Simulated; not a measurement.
Computed results, one entry a study.

```
ZnSn2P2, from a guessed structure to a relaxed one
1.0
    -2.70690    2.70690    3.69252
     2.70690   -2.70690    3.69252
     2.70690    2.70690   -3.69252
Sn Zn P
2 1 2
Direct
  0.25000 0.75000 0.50000
  0.75000 0.25000 0.50000
  0.00000 0.00000 0.00000
  0.30887 0.30887 0.00000
  0.69113 0.69113 0.00000
# method: DFT, PBEsol, plane-wave PAW, files of the set soft_1, scalar-relativistic, no spin, cell and ions relaxed at zero pressure; PAW set soft_1 (and 1 further level or step)
# program: unnamed code
# settings of one run: cutoff 420 eV, 9×9×9 k-mesh, Fermi-Dirac occupations, smearing width 0.05 eV, PAW set soft 1
# cost: 2 runs, 85 s in all on 4 threads of Arm Neoverse V2, shared host (the runs of this entry)
# notes: Bands cross the Fermi level, so it is a metal or semimetal at this level.
# space group, relaxed: I4/mmm
# conventional cell: a = 5.414, b = 5.414, c = 7.385 Å; α = 90.0°, β = 90.0°, γ = 90.0°
# volume per atom: 21.65 Å³ (guess 17.03)
```

[Logs are printed without paths, hosts, clocks, repeated set-up lines and the standing remarks that a program may print on its own settings, such as how far it seeks lower states.]

[Hosts, paths, dates, database ids (printed as entryN), source tags and the programs' standing remarks are cut or masked in the printed files.]
